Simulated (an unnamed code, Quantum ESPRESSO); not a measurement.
# TiC (001), rock salt: biaxial strain and the free axis

A thin film takes the in-plane lattice of its substrate and is free along the normal. How do the free axis and the stress follow the misfit? The strained cell has c along the film normal; unstrained it is a = 3.0358 Å, b = 3.0358 Å, c = 4.2933 Å, α = 90.00°, β = 90.00°, γ = 90.00°, with 4 atoms.

Calculated with Quantum ESPRESSO 7.5, PBEsol, GBRV 1.5 ultrasoft potentials, cutoff 680 eV, Fermi–Dirac smearing 0.05 eV, k-mesh 14×14×10, no spin polarisation, no spin-orbit coupling.

Relaxed positions at 0 %:

```csv
atom,x,y,z
Ti,0.0000,0.0000,0.0000
Ti,0.5000,0.5000,0.5000
C,0.0000,0.0000,0.5000
C,0.5000,0.5000,0.0000
```

| ε∥ (%) | a (Å) | c (Å) | ε⊥ (%) | σ (GPa, tension positive) |
| --- | --- | --- | --- | --- |
| −3 | 2.9447 | 4.3537 | 1.407 | −22.34 |
| −2 | 2.9751 | 4.3327 | 0.918 | −14.06 |
| −1 | 3.0054 | 4.3124 | 0.445 | −6.66 |
| 0 | 3.0358 | 4.2926 | −0.015 | −0.09 |
| 2 | 3.0965 | 4.2559 | −0.870 | 11.03 |
| 3 | 3.1269 | 4.2396 | −1.251 | 15.73 |

**Question.** A film of this kind shows the reflection with d = c/4 at 2θ = 92.268° (Cu Kα1, λ = 1.5406 Å). What are its in-plane strain and stress?

Least squares with y = y0 + y1 ε + y2 ε² (ε in %) gives ε⊥ = −0.014 + (−0.4444) ε + (0.0101) ε² and σ = −0.05 + (6.320) ε + (−0.362) ε² GPa. The linear terms put the ratio of free to applied strain at −0.444 and the biaxial modulus at 632 GPa.

Bragg's law gives c = 4λ/(2 sin θ) = 4.2737 Å, so ε⊥ = −0.455 %. Solving the quadratic for the root near zero gives ε∥ = 1.02 % and σ = 6.00 GPa. The run was made at +1 % and its stress is 5.78 GPa.

For a cubic crystal strained in (001), ε⊥/ε∥ = −R with R = 2C12/C11, the modulus is C11 + C12 − 2C12²/C11 = C11(1 + R/2 − R²/2), so C11 = 563 GPa and C12 = 125 GPa.

The negative ε² term means that the crystal stiffens in compression and softens in tension.

The same fit over all rows at other levels or in other programs gives the strain ratio = −0.446 with PBEsol (unnamed code).

Wall times in the study that this comes from, which may hold more runs than are used here (PBEsol, TiC), on shared hosts:

| program | run | atoms | k-mesh | cutoff | hardware | runs | wall time |
| --- | --- | --- | --- | --- | --- | --- | --- |
| unnamed code | cell relaxation | 2 | 17×17×17 | 600 eV | 4 threads of Arm Neoverse N1 | 1 | 8.7 s |
| unnamed code | cell relaxation | 4 | 14×14×10 | 600 eV | 4 threads of Arm Neoverse N1 | 7 | 25 to 38 s each |

[Logs are printed without paths, hosts, clocks, repeated set-up lines and the standing remarks that a program may print on its own settings, such as how far it seeks lower states.]
